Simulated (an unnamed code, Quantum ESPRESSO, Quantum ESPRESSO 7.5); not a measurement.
## Al(100), 3 layers, 2×2 cell, Cu on a top site: simulated STM images

What would a tunnelling microscope show on Al(100), 3 layers, 2×2 cell, Cu on a top site at either bias?

Program: Quantum ESPRESSO 7.5. Level of theory: plane-wave DFT, LDA, GBRV ultrasoft pseudopotentials (geometry and cross-check by the unnamed code with PAW datasets; geometry under PBE). Results are calculated unless marked as measured.

## (1) The structure

The cell holds 13 atoms: 12 Al and 1 Cu. Cell: a = 5.728 Å, b = 5.728 Å, c = 21.050 Å, α = 90.0°, β = 90.0°, γ = 90.0°. It derives from Al. Vacuum lies along c.

Coordinates:

```cif
data_structure
_symmetry_space_group_name_H-M 'P 1'
_symmetry_Int_Tables_number 1
_cell_length_a 5.7276
_cell_length_b 5.7276
_cell_length_c 21.0500
_cell_angle_alpha 90.000
_cell_angle_beta 90.000
_cell_angle_gamma 90.000
_cell_volume 690.55
loop_
_atom_site_label
_atom_site_type_symbol
_atom_site_fract_x
_atom_site_fract_y
_atom_site_fract_z
_atom_site_occupancy
Al1 Al 0.00000 0.00000 0.35629 1
Al2 Al 0.00000 0.50000 0.35629 1
Al3 Al 0.50000 0.00000 0.35629 1
Al4 Al 0.50000 0.50000 0.35629 1
Al5 Al 0.25000 0.25000 0.45249 1
Al6 Al 0.25000 0.75000 0.45249 1
Al7 Al 0.75000 0.25000 0.45249 1
Al8 Al 0.75000 0.75000 0.45249 1
Al9 Al 0.00000 0.00000 0.54869 1
Al10 Al 0.00000 0.50000 0.54869 1
Al11 Al 0.50000 0.00000 0.54869 1
Al12 Al 0.50000 0.50000 0.54869 1
Cu13 Cu 0.00000 0.00000 0.66888 1
```

## (2) Relaxation with the unnamed code

The geometry comes first, from a plane-wave PAW code, so that the later runs on this slab share one structure.

input.yaml reads:

```yaml
crystal:
  lattice:
    - [5.7275649276, 0.0, 0.0]
    - [0.0, 5.7275649276, 0.0]
    - [0.0, 0.0, 21.05]
  atoms:
    - { symbol: Al, position: [0.0, 0.0, 0.3562945368] }
    - { symbol: Al, position: [0.0, 0.5, 0.3562945368] }
    - { symbol: Al, position: [0.5, 0.0, 0.3562945368] }
    - { symbol: Al, position: [0.5, 0.5, 0.3562945368] }
    - { symbol: Al, position: [0.25, 0.25, 0.4524940618] }
    - { symbol: Al, position: [0.25, 0.75, 0.4524940618] }
    - { symbol: Al, position: [0.75, 0.25, 0.4524940618] }
    - { symbol: Al, position: [0.75, 0.75, 0.4524940618] }
    - { symbol: Al, position: [0.0, 0.0, 0.5486935867] }
    - { symbol: Al, position: [0.0, 0.5, 0.5486935867] }
    - { symbol: Al, position: [0.5, 0.0, 0.5486935867] }
    - { symbol: Al, position: [0.5, 0.5, 0.5486935867] }
    - { symbol: Cu, position: [0.0, 0.0, 0.6688836105] }
kpoints:
  mp_grid: { grid: [4, 4, 1] }
hamiltonian:
  xc: pbe
scf:
  occupations: { method: fermi_dirac, width: 0.05 }
  convergence: { dr2_threshold: 1.0e-08 }
relax:
  f_tol: 0.02
  constraints: [{ sites: [0, 1, 2, 3] }]
output:
  write_potential: true
  write_density: true
  volumetric_format: npy
```

Launch:

```
$ dft run input.yaml --threads 4 --pin off --max-ram 8192MiB --backend cpu --events-out ev --progress --plain --runs-dir out
```

Numbers of over 12 decimals in the logs are rounded to 6 here.

The log of the run:

```text
Engine: dft, aarch64-unknown-linux-gnu
Pseudopotentials: kind: paw
Pseudopotential: Al, paw, valence charge 3, recommended cutoff 420 eV (normal), Al.paw
Pseudopotential: Cu, paw, valence charge 19, recommended cutoff 420 eV (normal), Cu.paw
Functional definition: PBE
  parameter kappa = 0.804
  parameter beta = 0.066725
  exchange = pbe_x(kappa = kappa, mu = beta*pi^2/3)
  correlation = pbe_c(beta = beta)
Crystal: 13 atoms, lattice volume = 690.545 Å³
Basis set: ecut = 420 eV, 13547 PW (Γ), exchange–correlation on 80×80×288 points (8 copies of the dense FFT grid, shifted against one another)
Bands: 41, of which v1, the nominal top of the filled ones, is band 28 counted from 1 (27 counted from 0)
Symmetry: 8 space group operations
Space group: P4mm (ITA 99), of the structure as read, at distance tolerance 8.8e-5 Å
k-points: 6 of 16
Non-local potential: Al, projectors of the file, l = 0: 2, l = 1: 2, l = 2: 1
Non-local potential: Cu, projectors of the file, l = 0: 3, l = 1: 2, l = 2: 3, l = 3: 1
PAW form: soft (Blöchl's): semilocal exchange-correlation on the pseudo side does not see the compensation charge
PAW one-centre angular grid: Al, 110 points (default); XC on 64 Gauss nodes
PAW one-centre angular grid: Cu, 590 points (default); XC on 64 Gauss nodes
Initial density: superposition of atomic densities (neutral atoms: chi_scale 0, normalization atom), corrected by the library's trained network
Initial wavefunctions: pseudopotential atomic-orbital guess
Functional: x = pbe(κ = 0.804, μ = 0.219515), c = pbe(β = 0.066725)
SCF iter   1: F=—  HF=-13069.300637 eV  |F-HF|=—  |Δ(HF+E_count)|=         —  Δρ=3.83e-3  dr2=1.50e0  ethr=1.77e-3  ⟨swp⟩=11.3  Hψ=1449  notcnv=0  defer=6
preconditioner: auto → LDOS  [metal: Δε(μ)=0.032 eV  Ē_g=5.363 eV  σ=0.050 eV  W_gap=0.16  n_scr=66 (ndim 8)  ℏωp=9.7 eV  f_vac=0.532  D(μ)=7.44/eV (n_scr^D=28)  β→1.0]
SCF iter   2: F=—  HF=-13069.195072 eV  |F-HF|=—  |Δ(HF+E_count)|=   1.06e-1  Δρ=1.90e-3  dr2=1.11e-1  ethr=1.77e-3  ⟨swp⟩=2.8  Hψ=353  notcnv=0  defer=19
SCF iter   3: F=—  HF=-13069.193654 eV  |F-HF|=—  |Δ(HF+E_count)|=   1.42e-3  Δρ=5.59e-4  dr2=2.13e-2  ethr=2.02e-4  ⟨swp⟩=2.3  Hψ=374  notcnv=0  defer=22
SCF iter   4: F=—  HF=-13069.194492 eV  |F-HF|=—  |Δ(HF+E_count)|=   8.37e-4  Δρ=1.31e-3  dr2=1.29e-2  ethr=3.87e-5  ⟨swp⟩=2.0  Hψ=327  notcnv=0  defer=22
SCF iter   5: F=—  HF=-13069.192836 eV  |F-HF|=—  |Δ(HF+E_count)|=   1.66e-3  Δρ=4.75e-4  dr2=1.45e-3  ethr=2.35e-5  ⟨swp⟩=2.2  Hψ=292  notcnv=0  defer=22
SCF iter   6: F=—  HF=-13069.192670 eV  |F-HF|=—  |Δ(HF+E_count)|=   1.66e-4  Δρ=1.12e-4  dr2=2.91e-4  ethr=2.63e-6  ⟨swp⟩=2.0  Hψ=363  notcnv=0  defer=22
SCF iter   7: F=—  HF=-13069.192660 eV  |F-HF|=—  |Δ(HF+E_count)|=   1.01e-5  Δρ=2.95e-5  dr2=2.77e-5  ethr=5.29e-7  ⟨swp⟩=2.3  Hψ=342  notcnv=0  defer=22
SCF iter   8: F=—  HF=-13069.193416 eV  |F-HF|=—  |Δ(HF+E_count)|=   7.57e-4  Δρ=6.91e-6  dr2=7.23e-7  ethr=5.04e-8  ⟨swp⟩=2.7  Hψ=353  notcnv=0  defer=22
SCF iter   9: F=—  HF=-13069.193420 eV  |F-HF|=—  |Δ(HF+E_count)|=   3.44e-6  Δρ=2.62e-6  dr2=9.15e-8  ethr=1.31e-9  ⟨swp⟩=2.2  Hψ=363  notcnv=0  defer=22
SCF iter  10: F=-13069.193420 eV  HF=-13069.193420 eV  |F-HF|=4.79e-9  |Δ(HF+E_count)|=   1.71e-8  Δρ=6.63e-7  dr2=9.47e-9  ethr=1.82e-11  ⟨swp⟩=8.0  Hψ=1685  notcnv=0
SCF 1 converged in 10 iterations: F = -13069.193420 eV  dr2 = 9.47e-9
  greatest PAW one-centre occupation: 1.000 electrons in one spin orbital (limit 2), on the Cu atom at site 12 (counted from 0), in its partial waves of l = 0
relax step   1: F+E_penalty+E_count = -13069.19341983 eV  Δ(F+E_penalty+E_count) = +0.000e0 eV  max|allowed force component| = 1.161e0 eV/Å  Δτ_max = 0.0000 Å  (10 SCF iters, accepted)
Initial density: handed on by an earlier stage of this run
Initial wavefunctions: those handed on with the density
iter 1 solved again at ethr=1.20e-3 eV; its pass at ethr=3.10e-3 eV (dr2=6.58e-1 eV) is discarded
SCF iter   1: F=—  HF=-13069.453068 eV  |F-HF|=—  |Δ(HF+E_count)|=         —  Δρ=6.09e-3  dr2=6.78e-1  ethr=1.20e-3  ⟨swp⟩=1.2  Hψ=962  notcnv=0  defer=18
preconditioner: auto → LDOS  [metal: Δε(μ)=0.019 eV  Ē_g=5.388 eV  σ=0.050 eV  W_gap=0.09  n_scr=66 (ndim 8)  ℏωp=9.7 eV  f_vac=0.536  D(μ)=7.19/eV (n_scr^D=28)  β→1.0]
SCF iter   2: F=—  HF=-13069.447047 eV  |F-HF|=—  |Δ(HF+E_count)|=   6.02e-3  Δρ=8.83e-3  dr2=2.95e-1  ethr=1.20e-3  ⟨swp⟩=2.2  Hψ=365  notcnv=0  defer=18
SCF iter   3: F=—  HF=-13069.387231 eV  |F-HF|=—  |Δ(HF+E_count)|=   5.98e-2  Δρ=1.08e-3  dr2=2.04e-2  ethr=5.35e-4  ⟨swp⟩=2.0  Hψ=420  notcnv=0  defer=23
SCF iter   4: F=—  HF=-13069.388507 eV  |F-HF|=—  |Δ(HF+E_count)|=   1.28e-3  Δρ=4.02e-4  dr2=4.15e-3  ethr=3.72e-5  ⟨swp⟩=1.8  Hψ=322  notcnv=0  defer=23
SCF iter   5: F=—  HF=-13069.389410 eV  |F-HF|=—  |Δ(HF+E_count)|=   9.03e-4  Δρ=1.20e-4  dr2=1.80e-4  ethr=7.54e-6  ⟨swp⟩=2.5  Hψ=385  notcnv=0  defer=23
SCF iter   6: F=—  HF=-13069.389418 eV  |F-HF|=—  |Δ(HF+E_count)|=   7.93e-6  Δρ=3.00e-5  dr2=2.18e-5  ethr=3.27e-7  ⟨swp⟩=2.2  Hψ=303  notcnv=0  defer=23
SCF iter   7: F=—  HF=-13069.390145 eV  |F-HF|=—  |Δ(HF+E_count)|=   7.27e-4  Δρ=9.24e-6  dr2=2.39e-6  ethr=3.96e-8  ⟨swp⟩=2.2  Hψ=358  notcnv=0  defer=23
SCF iter   8: F=—  HF=-13069.390152 eV  |F-HF|=—  |Δ(HF+E_count)|=   7.42e-6  Δρ=3.76e-6  dr2=2.76e-7  ethr=4.34e-9  ⟨swp⟩=2.0  Hψ=328  notcnv=0  defer=23
SCF iter   9: F=—  HF=-13069.390152 eV  |F-HF|=—  |Δ(HF+E_count)|=   2.70e-7  Δρ=1.37e-6  dr2=3.85e-8  ethr=5.01e-10  ⟨swp⟩=2.2  Hψ=371  notcnv=0  defer=23
SCF iter  10: F=-13069.390152 eV  HF=-13069.390152 eV  |F-HF|=2.71e-9  |Δ(HF+E_count)|=   2.19e-8  Δρ=6.05e-7  dr2=3.20e-9  ethr=1.82e-11  ⟨swp⟩=9.3  Hψ=1480  notcnv=0
SCF 2 converged in 10 iterations: F = -13069.390152 eV  dr2 = 3.20e-9
relax step   2: F+E_penalty+E_count = -13069.39015240 eV  Δ(F+E_penalty+E_count) = -1.967e-1 eV  max|allowed force component| = 9.188e-1 eV/Å  Δτ_max = 0.1946 Å  (10 SCF iters, accepted)
iter 1 solved again at ethr=1.00e-3 eV; its pass at ethr=3.10e-3 eV (dr2=5.51e-1 eV) is discarded
SCF iter   1: F=—  HF=-13069.589813 eV  |F-HF|=—  |Δ(HF+E_count)|=         —  Δρ=6.68e-3  dr2=5.63e-1  ethr=1.00e-3  ⟨swp⟩=1.2  Hψ=933  notcnv=0  defer=19
preconditioner: auto → LDOS  [metal: Δε(μ)=0.017 eV  Ē_g=5.459 eV  σ=0.050 eV  W_gap=0.09  n_scr=66 (ndim 8)  ℏωp=9.7 eV  f_vac=0.542  D(μ)=6.41/eV (n_scr^D=28)  β→1.0]
SCF iter   2: F=—  HF=-13069.625533 eV  |F-HF|=—  |Δ(HF+E_count)|=   3.57e-2  Δρ=1.07e-2  dr2=4.46e-1  ethr=1.00e-3  ⟨swp⟩=2.0  Hψ=438  notcnv=0  defer=19
SCF iter   3: F=—  HF=-13069.531648 eV  |F-HF|=—  |Δ(HF+E_count)|=   9.39e-2  Δρ=2.76e-3  dr2=3.47e-2  ethr=8.11e-4  ⟨swp⟩=2.0  Hψ=422  notcnv=0  defer=23
SCF iter   4: F=—  HF=-13069.529405 eV  |F-HF|=—  |Δ(HF+E_count)|=   2.24e-3  Δρ=2.91e-4  dr2=2.55e-3  ethr=6.32e-5  ⟨swp⟩=2.0  Hψ=406  notcnv=0  defer=23
SCF iter   5: F=—  HF=-13069.529908 eV  |F-HF|=—  |Δ(HF+E_count)|=   5.03e-4  Δρ=1.06e-4  dr2=2.21e-4  ethr=4.64e-6  ⟨swp⟩=2.2  Hψ=329  notcnv=0  defer=23
SCF iter   6: F=—  HF=-13069.529915 eV  |F-HF|=—  |Δ(HF+E_count)|=   7.00e-6  Δρ=3.53e-5  dr2=2.26e-5  ethr=4.02e-7  ⟨swp⟩=2.0  Hψ=312  notcnv=0  defer=23
SCF iter   7: F=—  HF=-13069.530548 eV  |F-HF|=—  |Δ(HF+E_count)|=   6.33e-4  Δρ=9.91e-6  dr2=1.63e-6  ethr=4.10e-8  ⟨swp⟩=2.0  Hψ=351  notcnv=0  defer=23
SCF iter   8: F=—  HF=-13069.530544 eV  |F-HF|=—  |Δ(HF+E_count)|=   4.76e-6  Δρ=3.14e-6  dr2=1.63e-7  ethr=2.97e-9  ⟨swp⟩=2.2  Hψ=382  notcnv=0  defer=23
SCF iter   9: F=—  HF=-13069.530544 eV  |F-HF|=—  |Δ(HF+E_count)|=   1.14e-7  Δρ=8.29e-7  dr2=1.69e-8  ethr=2.97e-10  ⟨swp⟩=2.3  Hψ=351  notcnv=0  defer=23
SCF iter  10: F=-13069.530544 eV  HF=-13069.530544 eV  |F-HF|=1.53e-10  |Δ(HF+E_count)|=   1.07e-8  Δρ=2.54e-7  dr2=7.08e-10  ethr=1.82e-11  ⟨swp⟩=8.8  Hψ=1411  notcnv=0
SCF 3 converged in 10 iterations: F = -13069.530544 eV  dr2 = 7.08e-10
relax step   3: F+E_penalty+E_count = -13069.53054363 eV  Δ(F+E_penalty+E_count) = -1.404e-1 eV  max|allowed force component| = 4.335e-1 eV/Å  Δτ_max = 0.1946 Å  (10 SCF iters, accepted)
[...]
relax step   4: F+E_penalty+E_count = -13069.64925827 eV  Δ(F+E_penalty+E_count) = -1.187e-1 eV  max|allowed force component| = 2.304e-1 eV/Å  Δτ_max = 0.1963 Å  (9 SCF iters, accepted)
[...]
relax step   5: F+E_penalty+E_count = -13069.67955026 eV  Δ(F+E_penalty+E_count) = -3.029e-2 eV  max|allowed force component| = 5.995e-2 eV/Å  Δτ_max = 0.1494 Å  (9 SCF iters, accepted)
[...]
relax step   6: F+E_penalty+E_count = -13069.67942665 eV  Δ(F+E_penalty+E_count) = +1.236e-4 eV  max|allowed force component| = 6.580e-2 eV/Å  Δτ_max = 0.0476 Å  (8 SCF iters, rejected (line search))
SCF iter   1: F=—  HF=-13069.682015 eV  |F-HF|=—  |Δ(HF+E_count)|=         —  Δρ=6.84e-4  dr2=3.97e-3  ethr=5.66e-5  ⟨swp⟩=3.3  Hψ=563  notcnv=0  defer=26
preconditioner: auto → LDOS  [insulator: Δε(μ)=0.142 eV  Ē_g=5.671 eV  σ=0.050 eV  W_gap=0.51  n_scr=66 (ndim 8)  ℏωp=9.7 eV  f_vac=0.551  D(μ)=3.01/eV (n_scr^D=4)  ε∞_Penn≈3.9  β→1.0]
SCF iter   2: F=—  HF=-13069.684230 eV  |F-HF|=—  |Δ(HF+E_count)|=   2.22e-3  Δρ=1.88e-3  dr2=1.63e-2  ethr=7.22e-6  ⟨swp⟩=2.7  Hψ=510  notcnv=0  defer=26  recentre
SCF iter   3: F=—  HF=-13069.681441 eV  |F-HF|=—  |Δ(HF+E_count)|=   2.79e-3  Δρ=5.35e-4  dr2=1.70e-3  ethr=7.22e-6  ⟨swp⟩=2.5  Hψ=425  notcnv=0  defer=26
SCF iter   4: F=—  HF=-13069.681111 eV  |F-HF|=—  |Δ(HF+E_count)|=   3.30e-4  Δρ=4.02e-5  dr2=1.26e-5  ethr=3.09e-6  ⟨swp⟩=2.2  Hψ=304  notcnv=0  defer=26
SCF iter   5: F=—  HF=-13069.681557 eV  |F-HF|=—  |Δ(HF+E_count)|=   4.46e-4  Δρ=1.85e-5  dr2=1.95e-6  ethr=2.29e-8  ⟨swp⟩=2.8  Hψ=472  notcnv=0  defer=26
SCF iter   6: F=—  HF=-13069.681565 eV  |F-HF|=—  |Δ(HF+E_count)|=   8.36e-6  Δρ=3.57e-6  dr2=1.25e-7  ethr=3.55e-9  ⟨swp⟩=2.5  Hψ=337  notcnv=0  defer=26
SCF iter   7: F=-13069.681565 eV  HF=-13069.681565 eV  |F-HF|=3.14e-8  |Δ(HF+E_count)|=   1.48e-7  Δρ=8.74e-7  dr2=6.48e-9  ethr=1.82e-11  ⟨swp⟩=8.0  Hψ=1673  notcnv=0
SCF 7 converged in 7 iterations: F = -13069.681565 eV  dr2 = 6.48e-9
relax step   7: F+E_penalty+E_count = -13069.68156504 eV  Δ(F+E_penalty+E_count) = -2.015e-3 eV  max|allowed force component| = 4.083e-3 eV/Å  Δτ_max = 0.0220 Å  (7 SCF iters, accepted)
NSCF: frozen V_eff on 6 k-points
the band table was solved once a step of the walk had ended and its energy, with any forces and stress, was formed, with the checks that follow a solve (1738 applications of the Hamiltonian). They found nothing against the state; the energy, forces and stress were not computed again (output.eigenvalues in the input reference)
WARN: The output density's exchange-correlation potential varies sharply where the density is thin. Do not read a vacuum level from v_tot or v_xc, or from such a field of the output density. On a cell that repeats whose density bears no net charge and no dipole along the vacuum's axis use v_es (v_loc + v_h of the components); under efield.dipole_correction with no amplitude use v_es + v_field, which holds any externa [...]
SCF converged after 7 iterations
Free energy (F): -13069.681565 eV
Harris-Foulkes:  -13069.681565 eV  (|F-HF|=3.14e-8)
Internal energy: -13069.654402 eV  (E = F + TS)
E sigma→0 (E₀):  -13069.667984 eV
Entropy (-TS):   -0.027163 eV (-2.089 meV/atom)
Fermi energy:    -0.224976 eV
--- Per-component energies (eV) ---
  E_band       = -817.342322
  E_kinetic    = 560.970051
  E_local      = -18361.518883  (includes V_loc(G=0)·N_el)
  E_nonlocal   = 528.690361
  E_hartree    = 8708.895843
  E_xc         = -554.801865
  E_vxc        = -447.158454  (∫ρ·V_xc dr)
  E_paw        = -7281.879294  (= ΣΔE_a)
  E_vpaw       = -516.115551  (= ΣTr[D̂ρ^β])
  E_aug_tail   = 0.000262  (compensation charges beyond the density's cutoff)
  E_ewald      = 3329.989123
  E_smearing   = -0.027163  (= −TS)
  E_closure    = -0.000000  (closes the sum)
  Σ components = -13069.681565   (vs F -13069.681565, Δ=0.00e0)
--- Forces (eV/Å), atoms counted from 1 ---
  atom   1  Al     0.00000000     0.00000000     0.05138400
  atom   2  Al     0.00000000     0.00000000     0.01291267
  atom   3  Al    -0.00000000     0.00000000     0.01291267
  atom   4  Al     0.00000000     0.00000000    -0.06638165
  atom   5  Al    -0.00217752    -0.00217752    -0.00292261
  atom   6  Al    -0.00217752     0.00217752    -0.00292261
  atom   7  Al     0.00217752    -0.00217752    -0.00292261
  atom   8  Al     0.00217752     0.00217752    -0.00292261
  atom   9  Al    -0.00000000     0.00000000     0.00408314
  atom  10  Al     0.00000000     0.00000000    -0.00094330
  atom  11  Al    -0.00000000     0.00000000    -0.00094330
  atom  12  Al     0.00000000     0.00000000     0.00217682
  atom  13  Cu    -0.00000000     0.00000000    -0.00348876
  max |Σ_I F_I| component: 2.19e-5 eV/Å
--- Band table (eV; the first three rows and the last of 6) ---
  k-point 0: bands = [... 24 lower, -1.0527, -0.7915, -0.7428, -0.2437, -0.2437, 0.0907, 0.0907, 0.3644, ... 9 higher]
  k-point 1: bands = [... 24 lower, -1.4114, -1.3727, -0.6672, 0.1510, 0.3276, 0.5463, 0.8513, 0.9116, ... 9 higher]
  k-point 2: bands = [... 24 lower, -0.9712, -0.8095, -0.7670, 0.0868, 0.1902, 1.0285, 1.0493, 1.0873, ... 9 higher]
  k-point 5: bands = [... 24 lower, -0.4117, -0.2826, 0.1177, 0.1177, 0.2175, 0.9814, 1.0139, 1.0913, ... 9 higher]
--- Relaxed structure (7 steps of the walk, 6 accepted, 0 SCFs on fresh bases) ---
  F+E_penalty+E_count = -13069.68156504 eV   max|allowed force component| = 4.083e-3 eV/Å
  atoms:
    - { symbol: Al, position: [0.0, 0.0, 0.3562945368] }
    - { symbol: Al, position: [0.0, 0.5, 0.3562945368] }
    - { symbol: Al, position: [0.5, 0.0, 0.3562945368] }
    - { symbol: Al, position: [0.5, 0.5, 0.3562945368] }
    - { symbol: Al, position: [0.254406, 0.254406, 0.447678] }
    - { symbol: Al, position: [0.254406, 0.745594, 0.447678] }
    - { symbol: Al, position: [0.745594, 0.254406, 0.447678] }
    - { symbol: Al, position: [0.745594, 0.745594, 0.447678] }
    - { symbol: Al, position: [0, 0.0, 0.526802] }
    - { symbol: Al, position: [0, 0.5, 0.542448] }
    - { symbol: Al, position: [0.5, 0.0, 0.542448] }
    - { symbol: Al, position: [0.5, 0.5, 0.543660] }
    - { symbol: Cu, position: [0, 0.0, 0.634085] }
```

Elapsed: 20 s, on 4 threads of Arm Neoverse V2, shared host; peak memory 0.94 GiB.

Step by step:

```csv
step,energy less that of the first step (eV),largest force component (eV/Å)
1,0.0000,1.1614
2,-0.1967,0.9188
3,-0.3371,0.4335
4,-0.4558,0.2304
5,-0.4861,0.0599
6,-0.4860,0.0658
7,-0.4881,0.0041
```

Relaxation step 6 was tried and not accepted.

The atoms that moved most (Å):

| atom | dx | dy | dz | length |
| --- | --- | --- | --- | --- |
| Cu13 | 0.000 | 0.000 | -0.733 | 0.733 |
| Al9 | 0.000 | 0.000 | -0.461 | 0.461 |
| Al10 | 0.000 | 0.000 | -0.131 | 0.131 |
| Al11 | 0.000 | 0.000 | -0.131 | 0.131 |
| Al5 | 0.025 | 0.025 | -0.101 | 0.107 |
| Al6 | 0.025 | -0.025 | -0.101 | 0.107 |
| Al7 | -0.025 | 0.025 | -0.101 | 0.107 |
| Al8 | -0.025 | -0.025 | -0.101 | 0.107 |

The relaxed structure:

```cif
data_structure
_symmetry_space_group_name_H-M 'P 1'
_symmetry_Int_Tables_number 1
_cell_length_a 5.7276
_cell_length_b 5.7276
_cell_length_c 21.0500
_cell_angle_alpha 90.000
_cell_angle_beta 90.000
_cell_angle_gamma 90.000
_cell_volume 690.55
loop_
_atom_site_label
_atom_site_type_symbol
_atom_site_fract_x
_atom_site_fract_y
_atom_site_fract_z
_atom_site_occupancy
Al1 Al 0.00000 0.00000 0.35629 1
Al2 Al 0.00000 0.50000 0.35629 1
Al3 Al 0.50000 0.00000 0.35629 1
Al4 Al 0.50000 0.50000 0.35629 1
Al5 Al 0.25441 0.25441 0.44768 1
Al6 Al 0.25441 0.74559 0.44768 1
Al7 Al 0.74559 0.25441 0.44768 1
Al8 Al 0.74559 0.74559 0.44768 1
Al9 Al 0.00000 0.00000 0.52680 1
Al10 Al 0.00000 0.50000 0.54245 1
Al11 Al 0.50000 0.00000 0.54245 1
Al12 Al 0.50000 0.50000 0.54366 1
Cu13 Cu 0.00000 0.00000 0.63408 1
```

The relaxation lowers the energy by 38 meV an atom. Held were the atoms numbered 1, 2, 3 and 4; the forces quoted are those on the free ones.

Read from the output:

- free energy: -13069.6816 eV
- energy at zero smearing: -13069.6680 eV
- smearing term TS: 0.02716 eV
- Fermi energy: -0.2250 eV
- symmetry operations: 8

(Part 1 of 4 ends here.)

[Logs are printed without paths, hosts, clocks, repeated set-up lines and the standing remarks that a program may print on its own settings, such as how far it seeks lower states.]

[Hosts, paths, dates, database ids (printed as entryN), source tags and the programs' standing remarks are cut or masked in the printed files.]

[Maps of the electrostatic potential energy from the unnamed code leave out the sawtooth potential of an applied field or a dipole correction, so their vacuum need not be flat; planar profiles and work functions include it.]
